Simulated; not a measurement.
## LaPb3 (Pm-3m): coupling and resistivity by level of theory

Wanted: the spread of λ and resistivity of LaPb3 (Pm-3m) over levels of theory.

Method: DFT PBEsol, scalar-relativistic, plane waves, PAW, in the first sound run; inputs show where later runs differ.

**1. The starting structure**

It takes space group Pm-3m (No. 221, cubic). The conventional cell has a = 4.893 Å, b = 4.893 Å, c = 4.893 Å, α = 90.00°, β = 90.00°, γ = 90.00°. La has 12 Pb at 3.46 Å nearest. Pb has 4 La at 3.46 Å and 8 Pb at 3.46 Å nearest. Farther neighbours are not listed.

**2. Relaxation**

Lattice constant and positions set the bands and the force constants, so the cell is relaxed first.

Input file input.yaml:

```yaml
crystal:
  lattice:
    - [4.893, 0.0, 0.0]
    - [0.0, 4.893, 0.0]
    - [0.0, 0.0, 4.893]
  atoms:
    - { symbol: La, position: [0.0, 0.0, 0.0] }
    - { symbol: Pb, position: [0.0, 0.5, 0.5] }
    - { symbol: Pb, position: [0.5, 0.0, 0.5] }
    - { symbol: Pb, position: [0.5, 0.5, 0.0] }
kpoints:
  mp_grid: { grid: [6, 6, 6] }
hamiltonian:
  xc: pbesol
scf:
  occupations: { method: gaussian, width: 0.1 }
output:
  forces: true
  stress: true
  eigenvalues: true
relax:
  adjacent_minimum: "off"
  f_tol: 0.005
  max_steps: 80
  cell: { stress_tol: 0.05 }
```

Run with:

```console
$ dft run input.yaml --threads 8 --pin off --max-ram 16384MiB --backend cpu --events-out ev --progress --plain --runs-dir out
```

Numbers of over 12 decimals in the logs are rounded to 6 here.

The program printed:

```text
[the first part of the log is left out]
  E_aug_tail   = 0.000135  (compensation charges beyond the density's cutoff)
  E_ewald      = -4771.700668
  E_core_change = 0.355859  (= ΣΔE_core)
  E_smearing   = -0.008895  (= −TS)
  E_closure    = 0.000000  (closes the sum)
  Σ components = -41428.051606   (vs F -41428.051606, Δ=0.00e0)
--- Forces (eV/Å), atoms counted from 1 ---
  atom   1  La    -0.00000000    -0.00000000    -0.00000000
  atom   2  Pb     0.00000000     0.00000000    -0.00000000
  atom   3  Pb     0.00000000     0.00000000    -0.00000000
  atom   4  Pb    -0.00000000    -0.00000000     0.00000000
  max |Σ_I F_I| component: 3.21e-28 eV/Å
--- Stress (GPa, compression-positive) ---
       -0.002666       0.000000       0.000000
        0.000000      -0.002666       0.000000
        0.000000       0.000000      -0.002666
  P = ⅓ Tr σ = -0.0027 GPa (-0.027 kbar)
--- Band table (eV; the first three rows and the last of 20) ---
  k-point 0: bands = ["-20.6963", "-4.8087", "-4.8087", "-4.8087", "-4.7942", "-4.6381", "-4.6381", "-4.5465", "-4.5465", "-4.5465", "-4.4873", "-4.4873", "-4.4498", "-4.4498", "-4.4498", "-4.3432", "-4.3316", "-4.3316", "-4.3316", "0.9932", "5.3699", "5.3699", "9.8038", "9.8038", "9.8038", "13.0144", "13.0144", "13.0144", "13.7967", "13.7967", "13.9505", "13.9505"]
  k-point 1: bands = ["-20.6954", "-4.8241", "-4.8127", "-4.8127", "-4.8034", "-4.6658", "-4.6542", "-4.6542", "-4.6193", "-4.5518", "-4.5305", "-4.4869", "-4.3784", "-4.3749", "-4.3749", "-4.3585", "-4.3315", "-4.2886", "-4.2886", "1.2062", "4.8964", "5.4350", "9.8212", "9.8212", "10.1913", "11.9618", "12.6048", "12.6048", "13.8943", "13.9485", "13.9756", "14.0156"]
  k-point 2: bands = ["-20.6935", "-4.9201", "-4.8744", "-4.8744", "-4.7922", "-4.6519", "-4.6480", "-4.6480", "-4.5720", "-4.5631", "-4.5569", "-4.4868", "-4.4505", "-4.4505", "-4.3982", "-4.3315", "-4.3263", "-4.1448", "-4.1448", "1.7924", "3.8939", "5.5800", "9.8091", "9.8091", "10.8663", "11.1245", "12.3196", "12.3196", "13.7930", "13.9470", "13.9936", "14.0337"]
  k-point 19: bands = ["-20.6881", "-4.7099", "-4.7099", "-4.7099", "-4.6810", "-4.6573", "-4.6573", "-4.6573", "-4.5270", "-4.5270", "-4.5270", "-4.5222", "-4.5222", "-4.5222", "-4.5046", "-4.5046", "-4.3526", "-4.3526", "-4.3526", "3.8200", "3.8200", "3.8200", "7.7514", "9.6203", "9.6203", "9.6203", "13.8405", "13.8405", "13.8405", "13.9519", "13.9519", "13.9519"]
--- Relaxed structure (3 steps of the walk, 3 accepted, 1 SCFs on fresh bases) ---
  F+E_penalty+E_count = -41428.05160586 eV   max|allowed force component| = 2.732e-28 eV/Å   (the final SCF, on the basis selected at the relaxed cell)
  cell:  # Å, volume = 116.2905 Å³
    - [4.881067, 0, 0]
    - [0, 4.881067, 0.0]
    - [0, 0.0, 4.881067]
  atoms:
    - { symbol: La, position: [0, 0, 0] }
    - { symbol: Pb, position: [0, 0.500000, 0.500000] }
    - { symbol: Pb, position: [0.500000, 0, 0.500000] }
    - { symbol: Pb, position: [0.500000, 0.500000, 0] }
```

Elapsed: 2.6 s, on 8 threads of Arm Neoverse V2, shared host; peak memory 0.59 GiB.

Step by step:

```
step  energy less that of the first step (eV)  largest force component (eV/Å)  pressure (GPa)  volume (Å³)
   1                                   0.0000                          0.0000           -0.40       117.15
   2                                  -0.0010                          0.0000            0.18       115.91
   3                                  -0.0012                          0.0000            0.00       116.29
   4                                  -0.0011                          0.0000            0.00       116.29
```

The log counts 1 steps on a newly chosen plane-wave basis, not all of them marked here; energy and pressure can jump at such steps.

```
conventional cell, symmetrised  before  after  change
                         a (Å)   4.893  4.881  -0.2 %
                         b (Å)   4.893  4.881  -0.2 %
                         c (Å)   4.893  4.881  -0.2 %
              volume (Å³/atom)   29.29  29.07  -0.7 %
```

Final coordinates:

```xyz
4
Lattice="4.8811 0.0000 0.0000 0.0000 4.8811 0.0000 0.0000 0.0000 4.8811" Properties=species:S:1:pos:R:3 pbc="T T T"
La    0.0000    0.0000    0.0000
Pb    0.0000    2.4405    2.4405
Pb    2.4405    0.0000    2.4405
Pb    2.4405    2.4405    0.0000
```

Numbers from this step:

- pressure: -0.002666 GPa
- volume per atom: 29.07 Å³
- metallic on mesh: yes
- gap on the k-mesh: 0 eV

The largest force is now zero by symmetry and the largest stress component 0.0027 GPa.

**3. Tight relaxation (LDA, PAW)**

The cell is relaxed at this level, with tight thresholds.

This step: DFT LDA, scalar-relativistic, plane waves, PAW.

Input file input.yaml:

```yaml
crystal:
  lattice:
    - [4.8810665052, 0.0, 0.0]
    - [0.0, 4.8810665052, 0.0]
    - [0.0, 0.0, 4.8810665052]
  atoms:
    - { symbol: La, position: [0.0, 0.0, 0.0] }
    - { symbol: Pb, position: [0.0, 0.5, 0.5] }
    - { symbol: Pb, position: [0.5, 0.0, 0.5] }
    - { symbol: Pb, position: [0.5, 0.5, 0.0] }
kpoints:
  mp_grid: { grid: [6, 6, 6] }
hamiltonian:
  xc: lda
scf:
  occupations: { method: methfessel_paxton, width: 0.2 }
output:
  forces: true
  stress: true
  eigenvalues: true
relax:
  adjacent_minimum: "off"
  f_tol: 0.001
  max_steps: 60
  cell: { stress_tol: 0.01 }
```

The program printed:

```text
[the first part of the log is left out]
  E_aug_tail   = 0.000132  (compensation charges beyond the density's cutoff)
  E_ewald      = -4820.376593
  E_core_change = 0.089576  (= ΣΔE_core)
  E_smearing   = 0.008049  (= −TS)
  E_closure    = 0.000000  (closes the sum)
  Σ components = -40885.240120   (vs F -40885.240120, Δ=0.00e0)
[...]
--- Stress (GPa, compression-positive) ---
       -0.002985      -0.000000       0.000000
       -0.000000      -0.002985       0.000000
        0.000000       0.000000      -0.002985
  P = ⅓ Tr σ = -0.0030 GPa (-0.030 kbar)
--- Band table (eV; the first three rows and the last of 20) ---
[...]
--- Relaxed structure (4 steps of the walk, 4 accepted, 1 SCFs on fresh bases) ---
[...]
cell:  # Å, volume = 112.8031 Å³
    - [4.831778, 0, 0]
    - [0, 4.831778, 0.0]
    - [0, 0.0, 4.831778]
  atoms:
    - { symbol: La, position: [0, 0, 0] }
    - { symbol: Pb, position: [0, 0.500000, 0.5] }
    - { symbol: Pb, position: [0.5, 0, 0.5] }
    - { symbol: Pb, position: [0.5, 0.500000, 0] }
```

The job ended after 3.2 s (8 threads; peak memory 0.56 GiB; 21 s of CPU time).

Step by step:

```
step  energy less that of the first step (eV)  largest force component (eV/Å)  pressure (GPa)  volume (Å³)
   1                                   0.0000                          0.0000           -1.72       116.29
   2                                  -0.0149                          0.0000            0.95       111.10
   3                                  -0.0196                          0.0000           -0.05       112.89
   4                                  -0.0197                          0.0000            0.00       112.80
   5                                  -0.0193                          0.0000            0.00       112.80
```

The log counts 1 steps on a newly chosen plane-wave basis, not all of them marked here; energy and pressure can jump at such steps.

```
conventional cell, symmetrised  before  after  change
                         a (Å)   4.881  4.832  -1.0 %
                         b (Å)   4.881  4.832  -1.0 %
                         c (Å)   4.881  4.832  -1.0 %
              volume (Å³/atom)   29.07  28.20  -3.0 %
```

Final coordinates:

```xyz
4
Lattice="4.8318 0.0000 0.0000 0.0000 4.8318 0.0000 0.0000 0.0000 4.8318" Properties=species:S:1:pos:R:3 pbc="T T T"
La    0.0000    0.0000    0.0000
Pb    0.0000    2.4159    2.4159
Pb    2.4159    0.0000    2.4159
Pb    2.4159    2.4159    0.0000
```

Numbers from this step:

```yaml
pressure: -0.002985 GPa
volume_per_atom: 28.20 Å³
```

The largest force is now zero by symmetry and the largest stress component 0.0030 GPa, small enough for phonons.

**4. Resistivity: LDA at its own relaxed cell**

The functional sets the lattice constant, the bands and the force constants.

Input file input.yaml:

```yaml
crystal:
  lattice:
    - [4.8317777359, 0.0, 0.0]
    - [0.0, 4.8317777359, 0.0]
    - [0.0, 0.0, 4.8317777359]
  atoms:
    - { symbol: La, position: [0.0, 0.0, 0.0] }
    - { symbol: Pb, position: [0.0, 0.5, 0.5] }
    - { symbol: Pb, position: [0.5, 0.0, 0.5] }
    - { symbol: Pb, position: [0.5, 0.5, 0.0] }
kpoints:
  mp_grid: { grid: [4, 4, 4] }
hamiltonian:
  xc: lda
scf:
  occupations: { method: methfessel_paxton, width: 0.2 }
output:
  eigenvalues: true
phonons:
  method: dfpt
  qmesh: [2, 2, 2]
  temperatures: { t_max: 1000, t_step: 50 }
  qpath:
    path:
      - [[0.0, 0.0, 0.0], [0.0, 0.5, 0.0], [0.5, 0.5, 0.0], [0.0, 0.0, 0.0], [0.5, 0.5, 0.5], [0.0, 0.5, 0.0]]
      - [[0.5, 0.5, 0.5], [0.5, 0.5, 0.0]]
    npoints: 10
  electrical_resistivity:
    mesh: [8, 8, 8]
    temperatures: [20.0, 50.0, 80.0, 100.0, 150.0, 200.0, 273.0, 300.0, 400.0, 500.0, 600.0, 800.0]
  superconductivity: { mesh: [8, 8, 8], eliashberg_equations: false }
  electron_occupations: "off"
```

The program printed:

```text
[the first part of the log is left out]
  E_hartree    = 1273.391648
  E_xc         = -797.909149
  E_vxc        = -551.104067  (∫ρ·V_xc dr)
  E_paw        = -35557.550579  (= ΣΔE_a)
  E_vpaw       = -1086.668381  (= ΣTr[D̂ρ^β])
  E_aug_tail   = 0.000132  (compensation charges beyond the density's cutoff)
  E_ewald      = -4820.376593
  E_core_change = 0.089576  (= ΣΔE_core)
  E_smearing   = -0.011722  (= −TS)
  E_closure    = 0.000000  (closes the sum)
  Σ components = -40885.093900   (vs F -40885.093900, Δ=0.00e0)
--- Band table (eV; the first three rows and the last of 10) ---
  k-point 0: bands = ["-20.3710", "-4.5110", "-4.5110", "-4.5110", "-4.4916", "-4.3323", "-4.3323", "-4.2282", "-4.2282", "-4.2282", "-4.1526", "-4.1526", "-4.1081", "-4.1081", "-4.1081", "-4.0059", "-3.9860", "-3.9860", "-3.9860", "1.0903", "5.6143", "5.6143", "10.0575", "10.0575", "10.0575", "13.2926", "13.2926", "13.2926", "14.1762", "14.1762", "14.2757", "14.3123"]
  k-point 1: bands = ["-20.3688", "-4.5732", "-4.5416", "-4.5416", "-4.4988", "-4.3594", "-4.3571", "-4.3571", "-4.2877", "-4.2405", "-4.2175", "-4.1519", "-4.0690", "-4.0690", "-4.0425", "-4.0032", "-3.9860", "-3.8509", "-3.8509", "1.5810", "4.6305", "5.7537", "10.0686", "10.0686", "10.9037", "11.6248", "12.6988", "12.6988", "14.2577", "14.2649", "14.3356", "14.3499"]
  k-point 2: bands = ["-20.3666", "-4.6841", "-4.6205", "-4.6205", "-4.4853", "-4.3094", "-4.2556", "-4.2541", "-4.2495", "-4.2495", "-4.2177", "-4.2162", "-4.2162", "-4.1557", "-4.0999", "-3.9859", "-3.9686", "-3.7175", "-3.7175", "2.5910", "3.2478", "5.9171", "10.0071", "10.0071", "10.6990", "12.3921", "12.6379", "12.6379", "13.3937", "14.2592", "14.3541", "14.3581"]
  k-point 9: bands = ["-20.3614", "-4.4027", "-4.4027", "-4.4027", "-4.3759", "-4.3472", "-4.3472", "-4.3472", "-4.1993", "-4.1993", "-4.1993", "-4.1900", "-4.1900", "-4.1900", "-4.1824", "-4.1824", "-4.0126", "-4.0126", "-4.0126", "4.0098", "4.0098", "4.0098", "7.9354", "9.9126", "9.9126", "9.9126", "14.1474", "14.1474", "14.1474", "14.2650", "14.2650", "14.2650"]
--- Phonons (Γ-DFPT): 3 representative perturbations + reference (Σ response iterations 12) ---
  ASR residual: 1.641e-5 → 0.000e0 eV/Å²; symmetrization residual: 1.779e-7 eV/Å²
  ASR residual per site (eV/Å²): 1.64e-5 5.09e-6 5.09e-6 5.09e-6
  Γ frequencies (cm⁻¹): 0.00 0.00 0.00 52.34 52.34 52.34 66.09 66.09 66.09 107.81 107.81 107.81
--- Phonons (arbitrary-q DFPT): 4 irreducible q on the 2×2×2 mesh ---
  q = [0.0000, 0.0000, 0.0000] (star 1, of the zone-centre solve; hermiticity 9.55e-8, symmetrization 1.10e-11): -0.00 -0.00 0.00 52.34 52.34 52.34 66.09 66.09 66.09 107.81 107.81 107.81
  q = [0.0000, 0.0000, -0.5000] (star 3, 7 solved perturbations in 171 linear systems a pass and spin channel, the states on 27 of 64 k-point pairs; hermiticity 1.12e-7, symmetrization 5.33e-12): 37.00 37.00 48.50 48.50 52.84 63.90 63.90 64.87 71.52 84.73 99.85 99.85
  q = [0.0000, -0.5000, -0.5000] (star 3, 7 solved perturbations in 171 linear systems a pass and spin channel, the states on 27 of 64 k-point pairs; hermiticity 7.23e-8, symmetrization 1.49e-12): 37.50 41.36 41.36 50.76 61.44 65.44 75.20 75.20 75.53 78.06 95.39 95.39
  q = [-0.5000, -0.5000, -0.5000] (star 1, 3 solved perturbations in 63 linear systems a pass and spin channel, the states on 27 of 64 k-point pairs; hermiticity 1.00e-7, symmetrization 2.62e-11): -4.92 -4.92 -4.92 31.33 31.33 54.30 54.30 54.30 55.15 120.38 120.38 120.38
  sum rule: each row above includes the acoustic sum rule's correction from the zone centre's row sums; it moved no ω² by more than (0.18 cm⁻¹)²
  mesh force constants: q→R imaginary residual 1.87e-17; ASR residual 1.641e-5 → 0.000e0 eV/Å²; symmetrization residual 1.983e-15 eV/Å²
  interpolated dispersion: 62 rows × 12 modes
  density of states and harmonic sums: on the 14×14×14 q-mesh, interpolated from the force constants of a 2×2×2 supercell (no non-analytic term)
  largest difference from the sums on the solved wave vectors: F 2.23e-1 eV, S 2.87e-4 and C_V 6.44e-5 eV/K
  zero-point energy: 0.047517 eV/cell   skipped modes (ω ≤ 0): 6, of them read as no rigid motion or as one in doubt: 3 (1.093e-3 modes/cell left out, lowest -4.92 cm⁻¹)   left out of the sums: 1.82e-4 of the cell's modes: C_V's classical limit lies that fraction below 3 k_B per atom; for a crystal, a wire or a layer, F and S can be off by more, and a phonons.interpolated_qmesh denser along its periods is the remedy for the sampling
Error: electrical resistivity: the mode of lowest frequency at the wavevector [-0.5000, -0.5000, -0.5000] is imaginary, -4.92 cm⁻¹ (written negative): the force constants describe an unstable lattice; relax the structure, enlarge phonons.supercell (under dfpt, kpoints.mp_grid), or, with a block electrical_resistivity or superconductivity, name a file of force constants under which the crystal is stable (phonons.electron_phonon_force_constants)
The harmonic force constants that this run solved are whole in <dir>
```

Wall time 38 s (8 threads); peak memory 0.83 GiB.

The run ended with an error.

The program's message: “electrical resistivity: the mode of lowest frequency at the wavevector [-0.5000, -0.5000, -0.5000] is imaginary, -4.92 cm⁻¹ (written negative): the force constants describe an unstable lattice; relax …”

The run stops because a mode is imaginary on the scattering mesh, where no scattering rate is defined; denser k meshes, other smearings and, between solved wavevectors, finer q meshes show whether the instability is real.

(Continued in part 2 of 5.)

[Logs are printed without paths, hosts, clocks, repeated set-up lines and the standing remarks that a program may print on its own settings, such as how far it seeks lower states.]

[Hosts, paths, dates, database ids (printed as entryN), source tags and the programs' standing remarks are cut or masked in the printed files.]
